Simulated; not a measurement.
# λ, α²F and ρ(T) of CmPd3 (Pm-3m), part 3 of 4

The plan: relax CmPd3 (Pm-3m), check its phonons, and, if the lattice is stable, compute its Eliashberg function and ρ(T).

DFT PBE, scalar-relativistic, plane waves, PAW.

So far, resistivity at 300 K (μΩ cm): step 5 (coupling and resistivity: q 2×2×2, k 4×4×4, scattering 8×8×8) 7.85. Also log mean phonon energy ħω_log, spin up (meV): step 5 12.0.

In doubt: an open 5f shell, unless half filled, can sit in one of many states, so energies may not be the lowest and differences between runs may mislead.

## Step 6: Electron–phonon run: q 2×2×2, k 6×6×6, scattering 8×8×8

The next rung changes the k mesh of the density and its response.

Contents of input.yaml:

```yaml
crystal:
  lattice:
    - [4.147, 0.0, 0.0]
    - [0.0, 4.147, 0.0]
    - [0.0, 0.0, 4.147]
  atoms:
    - { symbol: Cm, position: [0.0, 0.0, 0.0], spin: 7.31 }
    - { symbol: Pd, position: [0.0, 0.5, 0.5] }
    - { symbol: Pd, position: [0.5, 0.0, 0.5] }
    - { symbol: Pd, position: [0.5, 0.5, 0.0] }
kpoints:
  mp_grid: { grid: [6, 6, 6] }
hamiltonian:
  xc: pbe
scf:
  occupations: { method: gaussian, width: 0.15 }
output:
  eigenvalues: true
  populations: true
magnetization:
  spin_polarized: true
phonons:
  method: dfpt
  qmesh: [2, 2, 2]
  temperatures: { t_max: 400, t_step: 50 }
  qpath:
    path:
      - [[0.0, 0.0, 0.0], [0.0, 0.5, 0.0], [0.5, 0.5, 0.0], [0.0, 0.0, 0.0], [0.5, 0.5, 0.5], [0.0, 0.5, 0.0]]
      - [[0.5, 0.5, 0.5], [0.5, 0.5, 0.0]]
    npoints: 10
  electrical_resistivity:
    mesh: [8, 8, 8]
    temperatures: [20.0, 50.0, 77.0, 100.0, 150.0, 200.0, 300.0, 400.0]
  masses: [{ species: Cm, mass: 247.07 }]
```

The mesh is denser.

Launch:

```bash
> dft run input.yaml --threads 8 --pin off --max-ram 20480MiB --backend cpu --events-out ev --progress --plain --runs-dir out
```

Numbers of over 12 decimals in the logs are rounded to 6 here.

The log of the run:

```text
[...]
Crystal: 4 atoms, lattice volume = 71.318 Å³
Basis set: ecut = 420 eV, 1365 PW (Γ), exchange–correlation on 60×60×60 points (8 copies of the dense FFT grid, shifted against one another)
Bands: 48, of which v1, the nominal top of the filled ones, is band 36 counted from 1 (35 counted from 0)
Symmetry: 48 space group operations
[...]
k-points: 20 of 216
[...]
Starting moments: Σ|m| = 7.31 μB on 1 of 4 sites
[...]
SCF 1 converged in 12 iterations: F = -37115.938720 eV  dr2 = 1.43e-9
[...]
SCF iter   6: F=-37115.938720 eV  HF=-37115.938720 eV  |F-HF|=7.28e-12  |Δ(HF+E_count)|=  7.28e-12  Δρ=5.62e-8 (↑3.31e-8 ↓5.62e-8)  dr2=6.82e-12  dr2_m=2.06e-13  M=6.993 μB ∫|m|=7.011 μB  ethr=1.00e-12  ⟨swp⟩=3.0  Hψ=6399  notcnv=0
SCF 2 converged in 6 iterations: F = -37115.938720 eV  dr2 = 6.82e-12
[...]
SCF iter   2: F=-37115.938720 eV  HF=-37115.938720 eV  |F-HF|=7.28e-12  |Δ(HF+E_count)|=   1.04e-6  Δρ=5.25e-8 (↑4.01e-8 ↓5.25e-8)  dr2=3.14e-12  dr2_m=2.58e-13  M=6.993 μB ∫|m|=7.011 μB  ethr=1.00e-12  ⟨swp⟩=3.1  Hψ=7372  notcnv=0
SCF 3 converged in 2 iterations: F = -37115.938720 eV  dr2 = 3.14e-12
[...]
SCF iter   6: F=-37115.938720 eV  HF=-37115.938720 eV  |F-HF|=1.46e-11  |Δ(HF+E_count)|=  7.28e-12  Δρ=5.61e-8 (↑3.36e-8 ↓5.61e-8)  dr2=6.89e-12  dr2_m=2.02e-13  M=6.993 μB ∫|m|=7.011 μB  ethr=1.00e-12  ⟨swp⟩=1.4  Hψ=4025  notcnv=0
SCF 4 converged in 6 iterations: F = -37115.938720 eV  dr2 = 6.89e-12
[...]
SCF converged after 6 iterations
Magnetization: 6.9934 μB (39.4967 up, 32.5033 down)
Absolute magnetization: 7.0111 μB (∫|ρ↑−ρ↓|, with the PAW one-centre terms)
[...]
Per-site moments (μB) at R_I (Å): [(6.644413, 1.209603), (0.037149, 1.209603), (0.037149, 1.209603), (0.037149, 1.209603)]
Free energy (F): -37115.938720 eV
[...]
Internal energy: -37115.906742 eV  (E = F + TS)
E sigma→0 (E₀):  -37115.922731 eV
Entropy (-TS):   -0.031979 eV (-7.995 meV/atom)
Fermi energy:    18.587713 eV
[...]
--- Band table (eV; the first three rows and the last of 40) ---
  k-point 0 ↑: bands = [... 32 lower, 16.6447, 17.5476, 17.5476, 18.0162, 18.4533, 18.4533, 18.4533, 22.2165, ... 8 higher]
  k-point 1 ↑: bands = [... 32 lower, 16.8229, 17.4341, 17.6567, 17.8940, 18.0705, 18.0705, 18.4537, 20.6345, ... 8 higher]
  k-point 2 ↑: bands = [... 32 lower, 17.1892, 17.2170, 17.4157, 17.4157, 17.5711, 17.8923, 18.4547, 18.6665, ... 8 higher]
  k-point 19 ↓: bands = [... 32 lower, 20.1943, 20.1943, 20.1943, 20.4738, 20.4738, 20.4738, 21.2306, 21.4501, ... 8 higher]
[...]
ASR residual: 1.412e-4 → 0.000e0 eV/Å²; symmetrization residual: 2.817e-7 eV/Å²
  ASR residual per site (eV/Å²): 1.41e-4 2.00e-5 2.00e-5 2.00e-5
[...]
--- Phonons (arbitrary-q DFPT): 4 irreducible q on the 2×2×2 mesh ---
[...]
interpolated dispersion: 62 rows × 12 modes
[...]
--- Electrical resistivity: potentials and phonons of a 2×2×2 supercell ---
[...]
at the Fermi level of each mesh (of a tensor a third of its trace):
[...]
8×8×8     up              0.6299              3.2278    0.1194    0.1268          12.043
          8×8×8   down              0.5491              3.0134    0.0988    0.1121          11.732
          4×4×4     up              0.5668              3.1083    0.1244    0.1306          11.749
          4×4×4   down              0.4770              2.8965    0.0879    0.0978          11.604
  resistivity on the deck's mesh, µΩ·cm:
[...]
20.00     2.2288e-2              no     2.2288e-2     2.2288e-2     2.2289e-2       3.9379e-2         2.3914e-2
     50.00     5.4086e-1              no     5.4086e-1     5.4086e-1     5.4086e-1       6.4188e-1         5.2071e-1
     77.00      1.3025e0              no      1.3025e0      1.3025e0      1.3025e0        1.4002e0          1.2209e0
    100.00      1.9571e0              no      1.9571e0      1.9571e0      1.9572e0        2.0466e0          1.8207e0
    150.00      3.3094e0              no      3.3094e0      3.3094e0      3.3094e0        3.4213e0          3.0637e0
    200.00      4.6134e0              no      4.6134e0      4.6134e0      4.6134e0        4.8073e0          4.2673e0
    300.00      7.2006e0             yes      7.2006e0      7.2006e0      7.2006e0        7.7095e0          6.6621e0
    400.00      9.7836e0             yes      9.7835e0      9.7836e0      9.7836e0        1.0741e1          9.0586e0
[...]
vibrations of 8 cells: unjudged by the run; compare a larger repeat
[...]
--- Löwdin populations: 4 sites ---
  site symbol       q [e]    m [muB]
     0     Cm     19.3144     6.9310
     1     Pd     17.3316     0.0308
     2     Pd     17.3316     0.0308
     3     Pd     17.3316     0.0308
  spilling = 0.009595 (of n_electrons = 72.000000)
```

It took 90 s on 8 threads of Intel Xeon 6975P-C (Granite Rapids), shared host; peak memory 1.6 GiB; 10 min of CPU time.

Numbers from this step:

```
magnetization                                   : 6.993 μB
absolute magnetization                          : 7.011 μB
site moments                                    : 6.644, 0.03715, 0.03715, 0.03715 μB
zero-point energy                               : 0.08026 eV/cell
Debye temperature (second moment)               : 209 K
resistivity at 300 K                            : 7.201 μΩ cm
resistivity times mean free path                : 17.56, 17.56, 17.56 × 10⁻¹⁶ Ω m² (xx, yy, zz)
coupling constant λ, spin up                    : 0.1194
coupling constant λ, spin down                  : 0.09883
log mean phonon energy ħω_log, spin up          : 12.04 meV
log mean phonon energy ħω_log, spin down        : 11.73 meV
density of states at the Fermi level, spin up   : 0.6299 states/eV a spin and cell
density of states at the Fermi level, spin down : 0.5491 states/eV a spin and cell
transport coupling constant λ_tr, spin up       : 0.1268, 0.1268, 0.1268 (xx, yy, zz)
transport coupling constant λ_tr, spin down     : 0.1121, 0.1121, 0.1121 (xx, yy, zz)
Drude plasma energy, spin up                    : 3.228, 3.228, 3.228 eV (xx, yy, zz)
```

Phonon-limited, linearised Boltzmann equation on a 8x8x8 mesh. Resistivity, along x against temperature:

| temperature (K) | resistivity, along x (μΩ cm) |
| --- | --- |
| 20 | 0.0223 |
| 50 | 0.541 |
| 77 | 1.30 |
| 100 | 1.96 |
| 150 | 3.31 |
| 200 | 4.61 |
| 300 | 7.20 |
| 400 | 9.78 |

Some states were left unconverged by the eigensolver. By its own test the run is not converged in the mesh. λ = 0.110 and 7.20 μΩ cm at 300 K, against 0.114 and 7.85 in the run with q 2×2×2, k 4×4×4, scattering 8×8×8 (-3.7 % and -8.2 %). By the run's own test λ of one spin channel moves by 11 % between its two finest scattering meshes.

## Step 7: Couplings from displaced supercells: cutoff 350 eV

Displaced supercells give the couplings at their own wavevectors under any functional, without linear response.

input.yaml, the sections that differ from step 6:

```yaml
basis:
  ecutwfc: 350.0
phonons:
  method: fd
  supercell: [2, 2, 2]
  temperatures: { t_max: 400, t_step: 50 }
  qpath:
    path:
      - [[0.0, 0.0, 0.0], [0.0, 0.5, 0.0], [0.5, 0.5, 0.0], [0.0, 0.0, 0.0], [0.5, 0.5, 0.5], [0.0, 0.5, 0.0]]
      - [[0.5, 0.5, 0.5], [0.5, 0.5, 0.0]]
    npoints: 10
  commensurate_couplings: { mesh: [8, 8, 8] }
  masses: [{ species: Cm, mass: 247.07 }]
# crystal, kpoints, hamiltonian, scf, output, magnetization: as in step 6
```

The log of the run:

```text
Error: output.populations / output.dos.projected / output.hubbard with phonons.supercell: <of several cells> / phonons.qmesh / phonons.qpoints under method: fd — a phonon run's outputs are those of its first SCF, which here is of several of the deck's cells, or of the first cell that the wavevectors of phonons.qmesh and phonons.qpoints ask for, so that its bands, sites and charge need not be those of one; remove whichever of the keys named beside phonons the deck sets, and ask for the output in a deck without the phonons section
```

Wall time 0.02 s (8 threads); peak memory 0.038 GiB.

The input was rejected at the start.

The program's message: “Error: output.populations / output.dos.projected / output.hubbard with phonons.supercell: <of several cells> / phonons.qmesh / phonons.qpoints under method: fd — a phonon run's outputs are those of it …”

(Part 3 of 4 ends here.)

[Logs are printed without paths, hosts, clocks, repeated set-up lines and the standing remarks that a program may print on its own settings, such as how far it seeks lower states.]

[Hosts, paths, dates, database ids (printed as entryN), source tags and the programs' standing remarks are cut or masked in the printed files.]
